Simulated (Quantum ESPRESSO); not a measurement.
# Core-hole calculation of the Cu K edge in Cu (Copper, Fm-3m)

Aim: the near-edge shape at the Cu K edge of Cu (Copper, Fm-3m), and what the core hole does to it.

Method: X-ray absorption near-edge structure, plane-wave PAW LDA, one-electron final states by a Lanczos continued fraction, in Quantum ESPRESSO 7.5.

## Step 1: The structure

The structure is cubic, space group Fm-3m (No. 225). The conventional cell has a = 3.615 Å, b = 3.615 Å, c = 3.615 Å, α = 90.00°, β = 90.00°, γ = 90.00°. Cu has 12 Cu at 2.56 Å nearest.

## Step 2: Ground state of the crystal

The ground state comes first: it tells whether the system has a gap, which decides how the excited electron is treated.

The PAW data sets are made with ld1.x, with reconstruction data.

The input, scf.in:

```
&control
   calculation='scf', prefix='x', pseudo_dir='../pp', outdir='tmp', tprnfor=.true.
/
&system
   ibrav=0, nat=1, ntyp=1, nbnd=10
   ecutwfc=61, ecutrho=340
   occupations='smearing', smearing='mv', degauss=0.015
/
&electrons
   conv_thr=1.0e-08, electron_maxstep=120
   mixing_beta=0.5
/
ATOMIC_SPECIES
Cu3 1.0 Cu.lda-dn-kjpaw.UPF
CELL_PARAMETERS angstrom
  0.00000000 1.80750000 1.80750000
  1.80750000 0.00000000 1.80750000
  1.80750000 1.80750000 0.00000000
ATOMIC_POSITIONS crystal
Cu3  0.00000000 0.00000000 0.00000000
K_POINTS automatic
13 13 13 0 0 0
```

On the command line:

```console
$ OMP_NUM_THREADS=1 mpirun --oversubscribe --bind-to none -np 8 pw.x -nk 8 -in scf.in > scf.out
```

What it wrote:

```text
     [... banner and references ...]
using ibrav=0 with symmetry is DISCOURAGED, use correct ibrav instead

     G-vector sticks info
     --------------------

     Using Slab Decomposition

     bravais-lattice index     =            0
     lattice parameter (alat)  =       4.8305  a.u.
     unit-cell volume          =      79.7006 (a.u.)^3
     number of atoms/cell      =            1
     number of atomic types    =            1
     number of electrons       =        11.00
     number of Kohn-Sham states=           10
     kinetic-energy cutoff     =      61.0000  Ry
     charge density cutoff     =     340.0000  Ry
     scf convergence threshold =      1.0E-08
     mixing beta               =       0.5000
     number of iterations used =            8  plain     mixing
     Exchange-correlation= SLA  PZ   NOGX NOGC
                           (   1   1   0   0   0   0   0)

     celldm(1)=   4.830501  celldm(2)=   0.000000  celldm(3)=   0.000000
     celldm(4)=   0.000000  celldm(5)=   0.000000  celldm(6)=   0.000000

     crystal axes: (cart. coord. in units of alat)
               a(1) = (   0.000000   0.707107   0.707107 )
               a(2) = (   0.707107   0.000000   0.707107 )
               a(3) = (   0.707107   0.707107   0.000000 )

     reciprocal axes: (cart. coord. in units 2 pi/alat)
               b(1) = ( -0.707107  0.707107  0.707107 )
               b(2) = (  0.707107 -0.707107  0.707107 )
               b(3) = (  0.707107  0.707107 -0.707107 )

     PseudoPot. #1 for Cu:     Pseudo is Projector augmented-wave + core cor, Zval = 11.0

     atomic species   valence    mass     pseudopotential
     Cu3              11.00     1.00000     Cu( 1.00)

     48 Sym. Ops., with inversion, found

   Cartesian axes

     site n.     atom                  positions (alat units)
         1        Cu3    tau(   1) = (   0.0000000   0.0000000   0.0000000  )

     number of k points=    84  Marzari-Vanderbilt smearing, width (Ry)=  0.0150
                       cart. coord. in units 2pi/alat
        k(    1) = (   0.0000000   0.0000000   0.0000000), wk =   0.0009103
        k(    2) = (   0.0543928   0.0543928  -0.0543928), wk =   0.0072827
        k(    3) = (   0.1087857   0.1087857  -0.1087857), wk =   0.0072827
        k(    4) = (   0.1631785   0.1631785  -0.1631785), wk =   0.0072827
        k(    5) = (   0.2175713   0.2175713  -0.2175713), wk =   0.0072827
[...]
k(   82) = (  -0.0543928  -0.4895355   0.7071068), wk =   0.0218480
        k(   83) = (   0.0000000  -0.4351426   0.6527140), wk =   0.0218480
        k(   84) = (  -0.0543928  -0.3807498   0.7071068), wk =   0.0218480

     Dense  grid:     8393 G-vectors     FFT dimensions: (  30,  30,  30)

     Smooth grid:     5065 G-vectors     FFT dimensions: (  25,  25,  25)

     Initial potential from superposition of free atoms

     starting charge      10.9998, renormalised to      11.0000
     Starting wfcs are    9 randomized atomic wfcs +    1 random wfcs
     Checking if some PAW data can be deallocated...

     per-process dynamical memory:    13.4 Mb

     Self-consistent Calculation

     iteration #  1     ecut=    61.00 Ry     beta= 0.50
     Davidson diagonalization with overlap
     ethr =  1.00E-02,  avg # of iterations =  4.1

     Threshold (ethr) on eigenvalues was too large:
     Diagonalizing with lowered threshold

     Davidson diagonalization with overlap
     ethr =  6.35E-04,  avg # of iterations =  1.2

     total energy              =    -207.94872488 Ry
     estimated scf accuracy    <       0.06985623 Ry

     iteration #  2     ecut=    61.00 Ry     beta= 0.50
     Davidson diagonalization with overlap
     ethr =  6.35E-04,  avg # of iterations =  2.0

     total energy              =    -207.96709009 Ry
     estimated scf accuracy    <       0.09231470 Ry

     iteration #  3     ecut=    61.00 Ry     beta= 0.50
[...]
ethr =  1.97E-09,  avg # of iterations =  1.0

     total energy              =    -207.98145413 Ry
     estimated scf accuracy    <       0.00000003 Ry

     iteration #  8     ecut=    61.00 Ry     beta= 0.50
     Davidson diagonalization with overlap
     ethr =  2.44E-10,  avg # of iterations =  1.2

     End of self-consistent calculation

          k = 0.0000 0.0000 0.0000 (   645 PWs)   bands (ev):

     2.8039   9.1664   9.1664   9.1664  10.0131  10.0131  35.2311  37.4144
    37.4144  37.4144

          k = 0.0544 0.0544-0.0544 (   630 PWs)   bands (ev):

     3.0189   9.1212   9.2070   9.2070   9.9977   9.9977  33.5042  35.9421
    36.7675  36.7675

          k = 0.1088 0.1088-0.1088 (   643 PWs)   bands (ev):

     3.6494   9.0107   9.2952   9.2952   9.9832   9.9832  29.5230  35.6092
    35.8160  35.8160

          k = 0.1632 0.1632-0.1632 (   631 PWs)   bands (ev):

     4.6372   8.9159   9.3347   9.3347  10.0567  10.0567  25.5755  35.0554
    35.0554  35.1609

          k = 0.2176 0.2176-0.2176 (   631 PWs)   bands (ev):

     5.8076   9.0215   9.2812   9.2812  10.2429  10.2429  21.9171  34.5379
    34.5379  34.5582

          k = 0.2720 0.2720-0.2720 (   628 PWs)   bands (ev):

[...]
k = 0.1088-0.0000 0.0000 (   629 PWs)   bands (ev):

[...]
k =-0.2720-0.3807 0.3807 (   630 PWs)   bands (ev):

[...]
k =-0.2176-0.3264 0.3264 (   633 PWs)   bands (ev):

[...]
k =-0.1632-0.2720 0.2720 (   630 PWs)   bands (ev):

[...]
k =-0.1088-0.2176 0.2176 (   631 PWs)   bands (ev):

[...]
k =-0.0544-0.1632 0.1632 (   631 PWs)   bands (ev):

[...]
k = 0.0000-0.1088 0.1088 (   636 PWs)   bands (ev):

[...]
k = 0.2176-0.0000 0.0000 (   645 PWs)   bands (ev):

[...]
k = 0.0000-0.2176 0.2176 (   632 PWs)   bands (ev):

[...]
k = 0.3264-0.0000 0.0000 (   641 PWs)   bands (ev):

[...]
k = 0.2176 0.1088 0.0000 (   633 PWs)   bands (ev):

[...]
k = 0.3264 0.1088 0.0000 (   631 PWs)   bands (ev):

[...]
k = 0.3807 0.1632-0.0544 (   633 PWs)   bands (ev):

[...]
k = 0.4351 0.2176-0.1088 (   636 PWs)   bands (ev):

[...]
k = 0.4351 0.1088 0.0000 (   643 PWs)   bands (ev):

[...]
k = 0.4895 0.1632-0.0544 (   651 PWs)   bands (ev):

[...]
k = 0.5439 0.1088 0.0000 (   650 PWs)   bands (ev):

[...]
k = 0.0000-0.5439 0.6527 (   645 PWs)   bands (ev):

[...]
k = 0.4351 0.2176 0.0000 (   639 PWs)   bands (ev):

[...]
k =-0.0544-0.3807 0.5983 (   644 PWs)   bands (ev):

[...]
k = 0.0000-0.3264 0.5439 (   647 PWs)   bands (ev):

[...]
k =-0.0544-0.4895 0.7071 (   644 PWs)   bands (ev):

     7.7786   8.1052   9.4434  10.2216  10.6982  15.3316  20.4871  21.3580
    22.4923  35.3299

          k = 0.0000-0.4351 0.6527 (   654 PWs)   bands (ev):

     7.9635   8.2774   9.1209  10.0665  10.6964  16.9515  19.0326  20.1260
    22.7849  36.4794

          k =-0.0544-0.3807 0.7071 (   650 PWs)   bands (ev):

     8.0671   8.5256   8.7677   9.9866  10.6974  17.0686  19.0286  21.0289
    21.4128  39.5224

     the Fermi energy is    12.3743 ev

!    total energy              =    -207.98145414 Ry
     total all-electron energy =     -3304.865327 Ry
     estimated scf accuracy    <          1.5E-11 Ry
     smearing contrib. (-TS)   =      -0.00012901 Ry
     internal energy E=F+TS    =    -207.98132512 Ry

     The total energy is F=E-TS. E is the sum of the following terms:
     one-electron contribution =     -28.11392287 Ry
     hartree contribution      =      30.54920591 Ry
     xc contribution           =     -43.83885603 Ry
     ewald contribution        =     -81.20905878 Ry
     one-center paw contrib.   =     -85.36869335 Ry

     convergence has been achieved in   8 iterations

     Forces acting on atoms (cartesian axes, Ry/au):

     atom    1 type  1   force =     0.00000000    0.00000000    0.00000000

     Total force =     0.000000     Total SCF correction =     0.000000

     XML data file, charge density, pseudopotentials, collected wavefunctions

=------------------------------------------------------------------------------=
   JOB DONE.
=------------------------------------------------------------------------------=
```

Elapsed: 3 s, on 8 MPI ranks of Arm Neoverse N1, shared host; peak memory 0.05 GiB.

Absorbing atoms carry a label of their own (element plus a letter or digit), as the spectrum program needs them as separate species.

The mesh shows no gap, so the system is treated as a metal and the core electron is put at the Fermi level (neutral cell).

## Step 3: Spectrum without a core hole, Cu atom 1

Without a hole the spectrum is the empty density of states of the right symmetry on the absorber, weighted by matrix elements. It needs only the small cell and serves as the baseline.

The absorber has 12 Cu at 2.56 Å (cuboctahedral, site symmetry m-3m).

The input, xspectra.in:

```
&input_xspectra
   calculation='xanes_dipole', edge='K'
   prefix='x', outdir='tmp', xiabs=1, xe0=12.3743
   xonly_plot=.false., x_save_file='xanes.sav'
   xniter=3000, xcheck_conv=20, xerror=0.005
   xcoordcrys=.false., xepsilon(1)=1, xepsilon(2)=0, xepsilon(3)=0
/
&plot
   xnepoint=212, xemin=-10, xemax=45, terminator=.true., cut_occ_states=.true.
   xgamma=0.78
/
&pseudos
   filecore='../Cu.wfc'
/
&cut_occ
   cut_desmooth=0.1, cut_stepl=0.05, cut_stepu=0.05, cut_ierror=1e-5
/
11 11 11 0 0 0
```

On the command line:

```console
$ OMP_NUM_THREADS=1 mpirun --oversubscribe --bind-to none -np 8 xspectra.x -nk 8 -in xspectra.in > xspectra.out
```

What it wrote:

```text
     [... banner and references ...]
Reading input_file

     calculation: xanes_dipole

     xepsilon  [cartesian coordinates]:   1.000000   0.000000   0.000000

     xonly_plot: FALSE
        => complete calculation: Lanczos + spectrum plot

     filecore (core-wavefunction file): ../Cu.wfc

     main plot parameters:
        cut_occ_states: TRUE
        gamma_mode:  constant
        -> using xgamma [eV]:  0.78
        xemin [eV]: -10.00
        xemax [eV]:  45.00
        xnepoint:  212
        xe0 [eV]:  12.374300 (energy zero read in input file)

[...]
Results of STEP 1 successfully written in x_save_file
     x_save_file name:
     ->  xanes.sav
     x_save_file version:  2

     ... End STEP 1 ...

     ... Begin STEP 2 ...

     The spectrum is calculated using the following parameters:
        xe0 [eV]:   12.3743
        the occupied states are elimintate from the spectrum
        xemin [eV]: -10.00
        xemax [eV]:  45.00
        xnepoint:  212
        constant broadening parameter [eV]:    0.780
        Core level energy [eV]:  -8979.
         (from electron binding energy of neutral atoms in X-ray data booklet)

     Cross-section successfully written in xanes.dat

     ... End STEP 2 ...

                                END JOB XSpectra
```

Wall time 12 s (8 MPI ranks); peak memory 0.11 GiB; 94 s of CPU time.

The Cu K spectrum, Cu atom 1, no core hole (energy from the energy zero of the input (xe0, at the border of filled and empty states); intensity scaled to a mean of 1 over the first 20 eV; the points at xe0, where the cut of filled states can leave a spike, are interpolated):

| E (eV) | intensity |
| --- | --- |
| -2.00 | 0.08 |
| -1.25 | 0.12 |
| -0.50 | 0.21 |
| 0.25 | 0.36 |
| 1.00 | 0.46 |
| 1.75 | 0.51 |
| 2.50 | 0.54 |
| 3.25 | 0.52 |
| 4.00 | 0.51 |
| 4.75 | 0.55 |
| 5.50 | 0.66 |
| 6.25 | 0.65 |
| 7.00 | 0.63 |
| 7.75 | 0.76 |
| 8.50 | 0.88 |
| 9.25 | 0.90 |
| 10.00 | 1.00 |
| 10.75 | 1.11 |
| 11.50 | 1.30 |
| 12.25 | 1.40 |
| 13.00 | 1.50 |
| 13.75 | 1.58 |
| 14.50 | 1.52 |
| 15.25 | 1.55 |
| 16.00 | 1.45 |
| 16.75 | 1.36 |
| 17.50 | 1.38 |
| 18.25 | 1.26 |
| 19.00 | 1.23 |
| 19.75 | 1.31 |
| 20.50 | 1.39 |
| 21.25 | 1.59 |
| 22.00 | 1.84 |
| 22.75 | 1.80 |
| 23.50 | 1.70 |
| 24.25 | 1.51 |
| 25.00 | 1.42 |
| 25.75 | 1.65 |
| 26.50 | 1.57 |
| 27.25 | 1.38 |
| 28.00 | 1.04 |
| 28.75 | 1.03 |
| 29.50 | 1.23 |
| 30.25 | 1.31 |
| 31.00 | 1.19 |
| 31.75 | 1.15 |

Main maxima below 30 eV (height): 5.6 eV (0.67), 13.7 eV (1.58), 15.3 eV (1.55), 17.4 eV (1.39), 22.3 eV (1.85) and 26.0 eV (1.65). A K edge sees empty p states on the absorber.

## Step 4: Supercell without a hole, the energy reference

The photon energy needs a difference of total energies, so the cell and mesh of the coming hole run are first run without a hole.

The input, scf.in:

```
&control
   calculation='scf', prefix='x', pseudo_dir='../pp', outdir='tmp', tprnfor=.true.
/
&system
   ibrav=0, nat=13, ntyp=1, nbnd=89
   ecutwfc=61, ecutrho=340
   occupations='smearing', smearing='mv', degauss=0.015
/
&electrons
   conv_thr=1.3e-07, electron_maxstep=120
   mixing_beta=0.5
/
ATOMIC_SPECIES
Cu 1.0 Cu.lda-dn-kjpaw.UPF
CELL_PARAMETERS angstrom
  -1.80750000 5.42250000 0.00000000
  5.42250000 0.00000000 1.80750000
  0.00000000 -1.80750000 -5.42250000
ATOMIC_POSITIONS crystal
Cu   0.00000000 0.00000000 0.00000000
Cu   0.38461538 0.46153846 0.15384615
Cu   0.15384615 0.38461538 0.46153846
Cu   0.46153846 0.15384615 0.38461538
Cu   0.76923077 0.92307692 0.30769231
Cu   0.23076923 0.07692308 0.69230769
Cu   0.53846154 0.84615385 0.61538462
Cu   0.07692308 0.69230769 0.23076923
Cu   0.84615385 0.61538462 0.53846154
Cu   0.69230769 0.23076923 0.07692308
Cu   0.30769231 0.76923077 0.92307692
Cu   0.61538462 0.53846154 0.84615385
Cu   0.92307692 0.30769231 0.76923077
K_POINTS automatic
5 5 5 0 0 0
```

On the command line:

```console
$ OMP_NUM_THREADS=1 mpirun --oversubscribe --bind-to none -np 8 pw.x -nk 8 -in scf.in > scf.out
```

What it wrote:

```text
     [... banner and references ...]
[banner, memory and clock lines left out]
NOTICE: Bravais lattice has wrong number ( 3) of symmetries - symmetries are disabled
     Found identity + (  0.3846  0.4615  0.1538) symmetry
     This is a supercell, fractional translations are disabled
     using ibrav=0 with symmetry is DISCOURAGED, use correct ibrav instead

     G-vector sticks info

     bravais-lattice index     =            0
[...]
atom    3 type  1   force =     0.00001057   -0.00000491   -0.00000626
[...]
atom   12 type  1   force =    -0.00002105    0.00002714    0.00003178
     atom   13 type  1   force =     0.00001596    0.00000623    0.00002529

     Total force =     0.000168     Total SCF correction =     0.000282
     SCF correction compared to forces is large: reduce conv_thr to get better values

     XML data file, charge density, pseudopotentials, collected wavefunctions
[key lines of the parts left out:]
!    total energy              =   -2703.75760514 Ry
the Fermi energy is    12.2369 ev
convergence has been achieved in  10 iterations
```

Wall time 5.7 min (8 MPI ranks); peak memory 0.31 GiB; 46 min of CPU time.

Reference energy: -584544.767 eV with the cores included.

## Step 5: The atom with a core hole

The final state has one core electron fewer, so a PAW data set is made for an atom with that hole.

The input, Cu.lda-dn-kjpaw-1sch.ld1.in:

```
&input
   title='Cu', zed=29., rel=1, iswitch=3, dft='PZ',
   config='1s1 2s2 2p6 3s2 3p6 4s2 4p0 3d10'
/
&inputp
   file_pseudopw='Cu.lda-dn-kjpaw-1sch.UPF', author='',
   lpaw=.true.,
   pseudotype=3,
   lloc=-1,
   rcloc=1.9,
   which_augfun='PSQ',
   rmatch_augfun_nc=.true.,
   nlcc=.true.,
   new_core_ps=.true.,
   rcore=1.0,
   tm=.true.,
   zval=12,
   lgipaw_reconstruction=.true., use_paw_as_gipaw=.true.
/
6
4S  1  0  2.00  0.00  1.17  2.10  0.0
4S  1  0  0.00  6.10  1.17  2.10  0.0
4P  2  1  0.00  0.00  1.17  2.10  0.0
4P  2  1  0.00  6.30  1.17  2.10  0.0
3D  3  2  10.00  0.00  1.17  1.80  0.0
3D  3  2  0.00  -0.20  1.17  1.80  0.0
```

On the command line:

```console
$ ld1.x < Cu.lda-dn-kjpaw-1sch.ld1.in > Cu.lda-dn-kjpaw-1sch.ld1.out
```

What it wrote:

```text
     [... banner and references ...]
PAW data will be used for GIPAW calculation
     --------------------------- All-electron run ----------------------------

     Cu
     scalar relativistic calculation

     atomic number is 29.00
     dft =PZ   lsd =0 sic =0 latt =0  beta=0.20 tr2=1.0E-14
     Exchange-correlation= PZ
                           (   1   1   0   0   0   0   0)
     mesh =1199 r(mesh) = 100.25372 a.u. xmin = -7.00 dx = 0.01250
     1 Ry =  13.60569312 eV, c = 137.03599908

     n l     nl                  e(Ry)          e(Ha)          e(eV)
     1 0     1S 1( 1.00)      -673.7219      -336.8609     -9166.4529
     2 0     2S 1( 2.00)       -83.0473       -41.5236     -1129.9159
     2 1     2P 1( 6.00)       -73.5362       -36.7681     -1000.5110
[...]
3 2     3D 1(10.00)        -0.7898        -0.3949       -10.7453

     final scf error:  3.6E-15 reached in  23 iterations

     Etot =   -2643.535718 Ry,   -1321.767859 Ha,  -35967.135736 eV

     Ekin =    2675.040961 Ry,    1337.520480 Ha,   36395.786403 eV
     Encl =   -6539.748393 Ry,   -3269.874196 Ha,  -88977.809733 eV
     Eh   =    1335.868962 Ry,     667.934481 Ha,   18175.423154 eV
     Exc  =    -114.697248 Ry,     -57.348624 Ha,   -1560.535560 eV

     normalization and overlap integrals

     s(1S/1S) =  1.000000  <r> =   0.0517  <r2> =    0.0036  r(max) =   0.0341
     s(1S/2S) = -0.004157
     s(1S/3S) = -0.001547
     s(1S/4S) = -0.000367
     s(2S/2S) =  1.000000  <r> =   0.2298  <r2> =    0.0623  r(max) =   0.1935
[...]
s(2P/2P) =  1.000000  <r> =   0.1991  <r2> =    0.0486  r(max) =   0.1526
     s(2P/3P) = -0.000741
     s(2P/4P) = -0.000107
     s(3S/3S) =  1.000000  <r> =   0.6915  <r2> =    0.5532  r(max) =   0.5961
[...]
Encl =   -6539.748393 Ry,   -3269.874196 Ha,  -88977.809733 eV
     Eh   =    1335.868962 Ry,     667.934481 Ha,   18175.423154 eV
     Exc  =    -114.697248 Ry,     -57.348624 Ha,   -1560.535560 eV

     normalization and overlap integrals

[...]
s(2S/4S) = -0.000212
     s(2P/2P) =  1.000000  <r> =   0.1991  <r2> =    0.0486  r(max) =   0.1526
     s(2P/3P) = -0.000741
     s(2P/4P) = -0.000107
     s(3S/3S) =  1.000000  <r> =   0.6915  <r2> =    0.5532  r(max) =   0.5961
     s(3S/4S) = -0.000124
     s(3P/3P) =  1.000000  <r> =   0.7159  <r2> =    0.6064  r(max) =   0.5961
     s(3P/4P) = -0.000066
     s(4S/4S) =  1.000000  <r> =   2.6699  <r2> =    8.3652  r(max) =   2.1069
     s(4P/4P) =  1.000000  <r> =   4.1268  <r2> =   20.8534  r(max) =   3.0274
     s(3D/3D) =  1.000000  <r> =   0.9068  <r2> =    1.1188  r(max) =   0.5600

     ------------------------ End of All-electron run ------------------------

     ---------------------- Testing the pseudopotential ----------------------

     Cu
     scalar relativistic calculation

     atomic number is 29.00   valence charge is 12.00
     dft = SLA  PZ   NOGX NOGC   lsd =0 sic =0 latt =0  beta=0.20 tr2=1.0E-14
     mesh =1199 r(mesh) = 100.25372 xmin = -7.00 dx = 0.01250

     n l     nl             e AE (Ry)        e PS (Ry)    De AE-PS (Ry)
     1 0     4S   1( 2.00)       -0.44770       -0.44770        0.00000
     2 1     4P   1( 0.00)       -0.09469       -0.09469        0.00000
     3 2     3D   1(10.00)       -0.78977       -0.78977        0.00001

     eps = 8.1E-15  iter =  4

     Etot =   -2643.535718 Ry,   -1321.767859 Ha,  -35967.135736 eV
     Etotps =  -215.925849 Ry,    -107.962925 Ha,   -2937.820843 eV

     Ekin =     228.621191 Ry,     114.310595 Ha,    3110.549765 eV
     Encl =    -453.165261 Ry,    -226.582630 Ha,   -6165.627470 eV
     Ehrt =     123.315460 Ry,      61.657730 Ha,    1677.792311 eV
     Ecxc =    -114.697240 Ry,     -57.348620 Ha,   -1560.535448 eV
     (Ecc =     -19.984111 Ry,      -9.992055 Ha,    -271.897679 eV)

     ---------------------- End of pseudopotential test ----------------------
```

The job ended after 0.81 s (1 MPI rank; peak memory 0.13 GiB).

Removing the core electron and adding it to the valence shell costs the free atom 8992.5 eV.

[end of part 1 of 3]

[Banner, clock and machine lines of the logs are left out without a mark of their own.]

[Logs are printed without paths, hosts, clocks, repeated set-up lines and the standing remarks that a program may print on its own settings, such as how far it seeks lower states.]

[Hosts, paths, dates, database ids (printed as entryN), source tags and the programs' standing remarks are cut or masked in the printed files.]

[Lists of maxima count a maximum above −3 eV only where it reaches 4 % of the highest in the window and stands out from its surroundings by 2 % of it (1.5 % where it reaches 55 %); shoulders and weaker maxima are passed over, and of the rest the first, up to two pre-edge ones and the few strongest are named.]
